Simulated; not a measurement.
An input for the program (Hf2CO2 (MXene monolayer)):

```yaml
crystal:
  lattice:
    - [3.5401485, 0.0, 0.0]
    - [-1.77007425, 3.0658585342, 0.0]
    - [0.0, 0.0, 36.6]
  atoms:
    - { symbol: C, position: [0.0, 0.0, 0.5] }
    - { symbol: Hf, position: [0.3333333333, 0.6666666667, 0.5341530055] }
    - { symbol: Hf, position: [0.6666666667, 0.3333333333, 0.4658469945] }
    - { symbol: O, position: [0.6666666667, 0.3333333333, 0.5642076503] }
    - { symbol: O, position: [0.3333333333, 0.6666666667, 0.4357923497] }
  periodic: [true, true, false]
kpoints:
  mp_grid: { grid: [9, 9, 1] }
hamiltonian:
  xc: pbe
  pseudopotentials: { kind: paw, paw: { folder: soft_1 } }
scf:
  occupations: { method: fermi_dirac, width: 0.02 }
relax:
  f_tol: 0.01
  max_steps: 100
  cell: {}
```

```sh
dft run input.yaml --threads 2 --pin off --max-ram 73728MiB --backend cuda --events-out ev --progress --plain --runs-dir out --devices 1 --max-vram 13GiB
```

How long will it take on 1 × NVIDIA H100 80GB HBM3 (shared by 6 runs) with 2 threads of AMD EPYC 7R13 (Zen 3), shared host, and how much memory?

It took 22 s; on shared hardware allow 11 s to 43 s. Peak host memory was 1.0 GiB. The sizes that set the cost: 6735 plane waves a state, 12 irreducible k points and 74 SCF cycles.

[Paths, hosts, dates, memory and timing lines, banners, echoed tables and standing remarks are left out of the program output.]

[Logs are printed without paths, hosts, clocks, repeated set-up lines and the standing remarks that a program may print on its own settings, such as how far it seeks lower states.]

[Runs of the session that timed out or met a known fault of the program may be left out.]

[Cells called generated may have been cut or substituted from an entry of the Crystallography Open Database or the Materials Project.]

[Hosts, paths, dates, database ids (printed as entryN), source tags and the programs' standing remarks are cut or masked in the printed files.]
